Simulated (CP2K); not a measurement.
# Inner-shell spectrum of nitryl fluoride, part 3 of 3

Aim: the absorption lines of gas-phase nitryl fluoride (N K and O K edges), atom by atom, and how they depend on functional, basis and the core-level correction.

CP2K 2026.2; core excitations of nitryl fluoride by linear-response TDDFT with core-valence separation.

So far. Step 7 (Another functional, N K edge): Against PBEh(45%) in aug-cc-pVTZ, the leading line moves by -6.11 eV, to 393.97 eV; the strength of N2's goes from 0.0764 to 0.0653. The next line of N2 over the strength cut lies 1.39 eV higher, against 1.46. Step 9 (Another basis, N K edge): Against PBEh(45%) in aug-cc-pVTZ, the leading line moves by +0.39 eV, to 400.47 eV; the strength of N2's goes from 0.0764 to 0.0727. The next line of N2 over the strength cut lies 1.54 eV higher, against 1.46.

## (10) Another basis, O K edge

Level of this step: core excitations by linear-response TDDFT with core-valence separation, all-electron GAPW, PBEh(45%) (CP2K).

Changed: basis from aug-cc-pVTZ to pc-1.

The input, run.inp:

```
&GLOBAL
  PROJECT mol
  RUN_TYPE ENERGY
  PRINT_LEVEL LOW
  PREFERRED_DIAG_LIBRARY SCALAPACK
&END GLOBAL
&FORCE_EVAL
  &DFT
    BASIS_SET_FILE_NAME EMSL_BASIS_SETS
    POTENTIAL_FILE_NAME POTENTIAL
    AUTO_BASIS RI_XAS MEDIUM
    CHARGE 0
    &MGRID
      CUTOFF 300
      REL_CUTOFF 50
      NGRIDS 5
    &END MGRID
    &QS
      METHOD GAPW
    &END QS
    &POISSON
      PERIODIC NONE
      PSOLVER WAVELET
    &END POISSON
    &SCF
      SCF_GUESS ATOMIC
      EPS_SCF 1.0E-07
      MAX_SCF 60
    &END SCF
    &XC
      &XC_FUNCTIONAL
        &HYB_GGA_XC_PBEH
          _BETA 0.45
        &END HYB_GGA_XC_PBEH
      &END XC_FUNCTIONAL
      &HF
        FRACTION 0.45
        &MEMORY
          MAX_MEMORY 3600
        &END MEMORY
      &END HF
    &END XC
    &XAS_TDP
      &DONOR_STATES
        DEFINE_EXCITED BY_INDEX
        ATOM_LIST 3 4
        STATE_TYPES 1s 1s
        N_SEARCH 4
        LOCALIZE
      &END DONOR_STATES
      TAMM_DANCOFF T
      N_EXCITED 30
      GRID O 150 200
      &KERNEL
        RI_REGION 3
        &XC_FUNCTIONAL
          &HYB_GGA_XC_PBEH
            _BETA 0.45
          &END HYB_GGA_XC_PBEH
        &END XC_FUNCTIONAL
        &EXACT_EXCHANGE
          FRACTION 0.45
        &END EXACT_EXCHANGE
      &END KERNEL
    &END XAS_TDP
    &LOCALIZE
    &END LOCALIZE
  &END DFT
  &SUBSYS
    &CELL
      ABC 11 11 11
      PERIODIC NONE
    &END CELL
    &TOPOLOGY
      &CENTER_COORDINATES
      &END CENTER_COORDINATES
    &END TOPOLOGY
    &COORD
      F    -1.115324   -0.778585    0.127155
      N     0.133030    0.091139   -0.014443
      O    -0.143784    1.251983   -0.010987
      O     1.126078   -0.564537   -0.101725
    &END COORD
    &KIND F
      BASIS_SET pc-1
      POTENTIAL ALL
    &END KIND
    &KIND N
      BASIS_SET pc-1
      POTENTIAL ALL
    &END KIND
    &KIND O
      BASIS_SET pc-1
      POTENTIAL ALL
    &END KIND
  &END SUBSYS
&END FORCE_EVAL
```

Launch:

```
> OMP_NUM_THREADS=2 cp2k.psmp -i run.inp -o run.out
```

Numbers of over 12 decimals in the logs are rounded to 6 here.

Log:

```text
 [... SCF ...]
 Total energy:                                              -304.482069
 [...]
  # Start of calculations for donor state of type 1s for atom   3 of kind O
    The following localized MO(s) have been associated with the donor state(s)
    based on the overlap with the components of a minimal STO basis:
                                             Spin   MO index     overlap(sum)
                                                1          3          0.99825
[...]
Mulliken population analysis retricted to the associated MO(s) yields:
                                                  Spin  MO index     charge
                                                     1         2      0.999
    Calculations done:
    First singlet XAS excitation energy (eV):                527.207075
  !===========================================================================!
  !     End of TDDFPT driven X-rays absorption spectroscopy calculations      !
  !===========================================================================!
 ENERGY| Total FORCE_EVAL ( QS ) energy [hartree]           -304.482069
```

Elapsed: 24 s, on 2 threads of AMD EPYC 9R14 (Zen 4), shared host; peak memory 0.99 GiB.

Against PBEh(45%) in aug-cc-pVTZ, the leading lines move by -0.49 eV (O3, to 527.18) and -0.48 eV (O4, to 527.21).

```csv
atom,energy (eV),states,"strength, one atom"
O3 (bonded to N),527.18,1,0.0402
,529.82,1,0.0250
,535.36,1,0.0464
,542.40,1,0.0082
O4 (bonded to N),527.21,1,0.0401
,529.82,1,0.0253
,535.38,1,0.0463
,542.42,1,0.0082
```

## (11) Another basis, N K edge

Changed: basis from aug-cc-pVTZ to pc-2.

The input, run.inp:

```
&GLOBAL
  PROJECT mol
  RUN_TYPE ENERGY
  PRINT_LEVEL LOW
  PREFERRED_DIAG_LIBRARY SCALAPACK
&END GLOBAL
&FORCE_EVAL
  &DFT
    BASIS_SET_FILE_NAME EMSL_BASIS_SETS
    POTENTIAL_FILE_NAME POTENTIAL
    AUTO_BASIS RI_XAS MEDIUM
    CHARGE 0
    &MGRID
      CUTOFF 300
      REL_CUTOFF 50
      NGRIDS 5
    &END MGRID
    &QS
      METHOD GAPW
    &END QS
    &POISSON
      PERIODIC NONE
      PSOLVER WAVELET
    &END POISSON
    &SCF
      SCF_GUESS ATOMIC
      EPS_SCF 1.0E-07
      MAX_SCF 60
    &END SCF
    &XC
      &XC_FUNCTIONAL
        &HYB_GGA_XC_PBEH
          _BETA 0.45
        &END HYB_GGA_XC_PBEH
      &END XC_FUNCTIONAL
      &HF
        FRACTION 0.45
        &MEMORY
          MAX_MEMORY 3600
        &END MEMORY
      &END HF
    &END XC
    &XAS_TDP
      &DONOR_STATES
        DEFINE_EXCITED BY_INDEX
        ATOM_LIST 2
        STATE_TYPES 1s
        N_SEARCH 4
        LOCALIZE
      &END DONOR_STATES
      TAMM_DANCOFF T
      N_EXCITED 30
      GRID N 150 200
      &KERNEL
        RI_REGION 3
        &XC_FUNCTIONAL
          &HYB_GGA_XC_PBEH
            _BETA 0.45
          &END HYB_GGA_XC_PBEH
        &END XC_FUNCTIONAL
        &EXACT_EXCHANGE
          FRACTION 0.45
        &END EXACT_EXCHANGE
      &END KERNEL
    &END XAS_TDP
    &LOCALIZE
    &END LOCALIZE
  &END DFT
  &SUBSYS
    &CELL
      ABC 11 11 11
      PERIODIC NONE
    &END CELL
    &TOPOLOGY
      &CENTER_COORDINATES
      &END CENTER_COORDINATES
    &END TOPOLOGY
    &COORD
      F    -1.115324   -0.778585    0.127155
      N     0.133030    0.091139   -0.014443
      O    -0.143784    1.251983   -0.010987
      O     1.126078   -0.564537   -0.101725
    &END COORD
    &KIND F
      BASIS_SET pc-2
      POTENTIAL ALL
    &END KIND
    &KIND N
      BASIS_SET pc-2
      POTENTIAL ALL
    &END KIND
    &KIND O
      BASIS_SET pc-2
      POTENTIAL ALL
    &END KIND
  &END SUBSYS
&END FORCE_EVAL
```

Log:

```text
 [... SCF ...]
 Total energy:                                              -304.686622
 [...]
  # Start of calculations for donor state of type 1s for atom   2 of kind N
    The following localized MO(s) have been associated with the donor state(s)
    based on the overlap with the components of a minimal STO basis:
                                             Spin   MO index     overlap(sum)
                                                1          4          0.99833
    The next best overlap for spin 1 is 0.00000 for MO with index    1
    Mulliken population analysis retricted to the associated MO(s) yields:
                                                  Spin  MO index     charge
                                                     1         4      0.999
    Calculations done:
    First singlet XAS excitation energy (eV):                400.017272
  !===========================================================================!
  !     End of TDDFPT driven X-rays absorption spectroscopy calculations      !
  !===========================================================================!
 ENERGY| Total FORCE_EVAL ( QS ) energy [hartree]           -304.686622
```

Elapsed: 29 s, on 2 threads; peak memory 1.2 GiB.

Against PBEh(45%) in aug-cc-pVTZ, the leading line moves by -0.06 eV, to 400.02 eV.

```csv
atom,energy (eV),states,"strength, one atom"
N2 (bonded to F and 2 O),400.02,1,0.0776
,401.49,1,0.0710
,409.24,1,0.0249
,412.82,1,0.0443
```

## (12) The N K edge level by level

```csv
level,exact exchange (%),N2 (eV)
PBE0,25,393.97
PBEh(45%),45,400.08
PBEh(45%) + GW2X,45,404.27
```

Leading lines.

## (13) The O K edge level by level

```csv
level,exact exchange (%),O3 (eV),O4 (eV)
PBEh(45%),45,527.67,527.69
PBEh(45%) + GW2X,45,530.62,530.64
```

Leading lines.

## (14) Summary of results

| Quantity | Value |
| --- | --- |
| N 1s ionisation energy, PBEh(45%) + GW2X | N2 414.71 eV |
| O 1s ionisation energy, PBEh(45%) + GW2X | O3 539.42 and O4 539.43 eV |
| N K edge, leading lines, PBEh(45%) + GW2X | N2 404.27 eV |
| O K edge, leading lines, PBEh(45%) + GW2X | O3 530.62 eV and O4 530.64 eV |

At the N K edge the leading line of N2 moves from 394.0 eV (PBE0) to 400.1 eV (PBEh(45%)); with GW2X it lies at 404.3 eV (PBEh(45%)). At PBEh(45%) + GW2X the leading lines run from O3 (bonded to N) to O4 (bonded to N) over 0.02 eV. Lines are vertical, at one geometry, with no vibrational structure. GW2X ionisation energies and lines can be off by 1 to 2 eV either way, and a good line position may hide errors that cancel. These values hold no scalar relativity, about 0.2 eV for N 1s. Rydberg lines, and the discretised continuum above threshold, depend on the basis and the box.

[Banner, clock and machine lines of the logs are left out without a mark of their own.]

[Logs are printed without paths, hosts, clocks, repeated set-up lines and the standing remarks that a program may print on its own settings, such as how far it seeks lower states.]

[Hosts, paths, dates, database ids (printed as entryN), source tags and the programs' standing remarks are cut or masked in the printed files.]
